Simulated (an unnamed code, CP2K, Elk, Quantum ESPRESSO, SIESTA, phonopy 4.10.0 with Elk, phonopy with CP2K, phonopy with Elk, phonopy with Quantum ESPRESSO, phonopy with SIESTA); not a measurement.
# BiP (Fm-3m): zone-centre modes from displaced atoms, part 2 of 2

Wanted: relaxed cell and Γ modes of BiP (Fm-3m), from more than one program.

Quantum ESPRESSO 7.5; DFT LDA, scalar-relativistic, plane waves, JTH PAW pseudopotentials (first level; the others are named where they enter).

So far, highest optical zone-centre mode (no LO-TO term) (cm⁻¹): step 5 (force constants by phonopy, Quantum ESPRESSO LDA (own cell)) -153; step 8 (from forces to phonons, SIESTA LDA TZP (own cell)) -155; step 11 (from forces to phonons, CP2K LDA DZVP-MOLOPT-SR-GTH) -173.

The structure was built from a prototype and need not be the compound's stable phase.

## Step 13: Forces on displaced atoms, Elk LDA

An all-electron basis needs no pseudopotential; its forces carry a basis error. Each shift is made both ways, which removes forces left at rest.

This step: DFT LDA, all-electron LAPW, scalar-relativistic valence (Elk 11.2.3 (patched)).

File forces.py:

```python
import os
import numpy as np
from ase.io import read, write
from ase.calculators.elk import ELK, ElkProfile
from glob import glob

def calculator(label):
    return ELK(profile=ElkProfile(command='elk', sppath=os.path.abspath('species') + '/'), directory=label, tasks=[0], xctype=3, ngridk=np.array((12, 12, 12)),
               rgkmax=8.0, gmaxvr=14.0, lmaxo=8, lmaxapw=10, stype=3, swidth=0.00367, epspot=1e-8, epsengy=1e-6, maxscl=200, mixtype=3, nempty=6)

forces = []
for name in sorted(glob('POSCAR-*')):
    atoms = read(name, format='vasp')
    atoms.calc = calculator(name.replace('POSCAR', 'disp'))
    forces.append(atoms.get_forces())
    print(name, 'energy', round(atoms.get_potential_energy(), 6), 'eV  largest force', round(float(abs(forces[-1]).max()), 5), 'eV/A', flush=True)
np.save('forces.npy', np.array(forces))
```

File POSCAR:

```
Bi P 
 1.0000000000000000
     0.0000000000000000    2.8624963999999986    2.8624963999999999
     2.8624963999999999    0.0000000000000000    2.8624963999999995
     2.8624963999999999    2.8624963999999991    0.0000000000000000
 Bi  P  
   1   1
Direct
  0.0000000000000000  0.0000000000000000  0.0000000000000000
  0.4999999999999999  0.5000000000000000  0.4999999999999999
```

File displace.py:

```python
import phonopy
from phonopy.interface.calculator import read_crystal_structure, write_supercells_with_displacements

cell, info = read_crystal_structure('POSCAR', interface_mode='vasp')
ph = phonopy.Phonopy(cell, supercell_matrix=[1, 1, 1], primitive_matrix='P')
ph.generate_displacements(distance=0.03, is_plusminus=True)
write_supercells_with_displacements('vasp', ph.supercell, ph.supercells_with_displacements)
ph.save('phonopy_disp.yaml')
print(len(ph.supercells_with_displacements), 'displaced supercells of', len(ph.supercell), 'atoms')
```

Launch:

```
python displace.py
OMP_NUM_THREADS=2 python forces.py
```

Numbers from this step:

```yaml
net_force_left_over_by_displaced_cell: 0, 0, 0, 0 eV/Å
```

The largest force component is 0.043 eV/Å.

## Step 14: From forces to phonons, Elk LDA

File phonons.py:

```python
import numpy as np
import phonopy

ph = phonopy.load('phonopy_disp.yaml', produce_fc=False, is_nac=False)
f = np.load('forces.npy')
ph.forces = f - f.mean(axis=1, keepdims=True)
ph.produce_force_constants()
ph.symmetrize_force_constants()
ph.run_qpoints([[0, 0, 0]])
print('THz', np.round(ph.qpoints.frequencies[0], 3))
ph.set_irreps([0, 0, 0], degeneracy_tolerance=0.05)
ph.show_irreps()
```

Launch:

```
python phonons.py
```

Numbers from this step:

* highest optical zone-centre mode (no LO-TO term): -141.9 cm⁻¹
* lowest optical zone-centre mode: -141.9 cm⁻¹

No LO-TO term; unit eigenvectors of the mass-weighted matrix. Modes at Γ, with each element's share of the kinetic energy (negative means imaginary):

| mode | frequency (cm⁻¹) | symmetry | Bi % | P % |
| --- | --- | --- | --- | --- |
| 1 | -141.9 | T1u | 13 | 87 |
| 2 | -141.9 | T1u | 13 | 87 |
| 3 | -141.9 | T1u | 13 | 87 |
| 4 | 0.0 | T1u | 87 | 13 |
| 5 | 0.0 | T1u | 87 | 13 |
| 6 | 0.0 | T1u | 87 | 13 |

The highest optical mode goes from 153i cm⁻¹ in the first level to 142i cm⁻¹ in the same cell.

## Step 15: The two compared: Quantum ESPRESSO LDA JTH PAW 40 (own cell) and Elk LDA

Numbers from this step:

* root-mean-square difference: 10.82 cm⁻¹
* largest difference: 10.82 cm⁻¹

Optical modes, paired by symmetry label. Frequencies side by side, by row:

| q (reciprocal lattice) | mode | Quantum ESPRESSO LDA JTH PAW 40 (own cell) (cm⁻¹) | Elk LDA (cm⁻¹) |
| --- | --- | --- | --- |
| 0 0 0 | 1 | -152.7 | -141.9 |
| 0 0 0 | 2 | -152.7 | -141.9 |
| 0 0 0 | 3 | -152.7 | -141.9 |

The largest difference on the solved modes is 10.8 cm⁻¹, 7.1 % of the first level's largest frequency in size, on a mode that goes from 153i to 142i cm⁻¹.

## Step 16: All levels side by side

Results are set side by side.

Optical modes at the zone centre, no LO-TO term. Levels:

| level | volume (Å³/atom) | highest (cm⁻¹) | median (cm⁻¹) | lowest optical (cm⁻¹) | imaginary modes |
| --- | --- | --- | --- | --- | --- |
| Quantum ESPRESSO LDA JTH PAW 40 (own cell) | 23.45 | -152.7 | -152.7 | -152.7 | 3 |
| SIESTA LDA TZP (own cell) | 23.78 | -154.9 | -154.9 | -154.9 | 3 |
| CP2K LDA DZVP-MOLOPT-SR-GTH 800 | 23.45 | -173.1 | -173.1 | -173.1 | 3 |
| Elk LDA | 23.45 | -141.9 | -141.9 | -141.9 | 3 |

The highest mode spans -173.1 to -141.9 cm⁻¹ over the rows.

## Step 17: Outcome

```
space group after relaxation                                                : Fm-3m
highest and lowest optical mode, Quantum ESPRESSO LDA JTH PAW 40 (own cell) : -153 and -153 cm⁻¹
highest and lowest optical mode, SIESTA LDA TZP (own cell)                  : -155 and -155 cm⁻¹
highest and lowest optical mode, CP2K LDA DZVP-MOLOPT-SR-GTH 800            : -173 and -173 cm⁻¹
highest and lowest optical mode, Elk LDA                                    : -142 and -142 cm⁻¹
highest optical zone-centre mode (no LO-TO term) (first level)              : -152.7 cm⁻¹
```

**Reading.** With Quantum ESPRESSO LDA the optical modes of BiP at the zone centre lie at 153i cm⁻¹, so the structure is a saddle point at this level. Without the LO-TO term the highest polar mode is the transverse one. In the first level's cell, Elk LDA misses Quantum ESPRESSO LDA JTH PAW 40 by 7.1 %, and CP2K LDA DZVP-MOLOPT-SR-GTH 800, the farthest, misses it by 13 % of its largest frequency in size (root mean square). Each in its own relaxed cell, SIESTA LDA TZP misses Quantum ESPRESSO LDA JTH PAW 40 by 1.5 % of its largest frequency in size (root mean square). Of the further levels SIESTA LDA TZP (own cell) and Elk LDA stand closest, 8.5 % apart by the same measure. Elk is the one all-electron program here; Quantum ESPRESSO LDA JTH PAW 40 (own cell) comes nearest to it, within 7.1 %. Imaginary modes count as negative numbers here; near zero a small change of the force constants moves a frequency far, so these shares overstate differences in soft modes and another measure could rank the levels otherwise. Where modes are paired by rank, a crossing of modes can hide larger changes than these shares show. Every level has imaginary modes at the zone centre, so this structure is a saddle point. No LO-TO term was added to the displaced-cell results, so polar modes near Γ lack their splitting. These are harmonic frequencies at zero temperature: anharmonic shifts and linewidths and thermal expansion are left out. Spin-orbit coupling is left out, which can matter for the heavy elements here. The unnamed code's run uses PAW files made for PBE under another functional. The structure is a hypothetical one, built on a prototype. The electrons are smeared by 0.0999611 and 0.1 eV in the forces, which acts like an electron temperature; in a metal or semimetal, modes can move by several per cent with it and with the k mesh.

[Host names and launcher messages were left out of these logs when they were recorded.]

[Logs are printed without paths, hosts, clocks, repeated set-up lines and the standing remarks that a program may print on its own settings, such as how far it seeks lower states.]

[Hosts, paths, dates, database ids (printed as entryN), source tags and the programs' standing remarks are cut or masked in the printed files.]
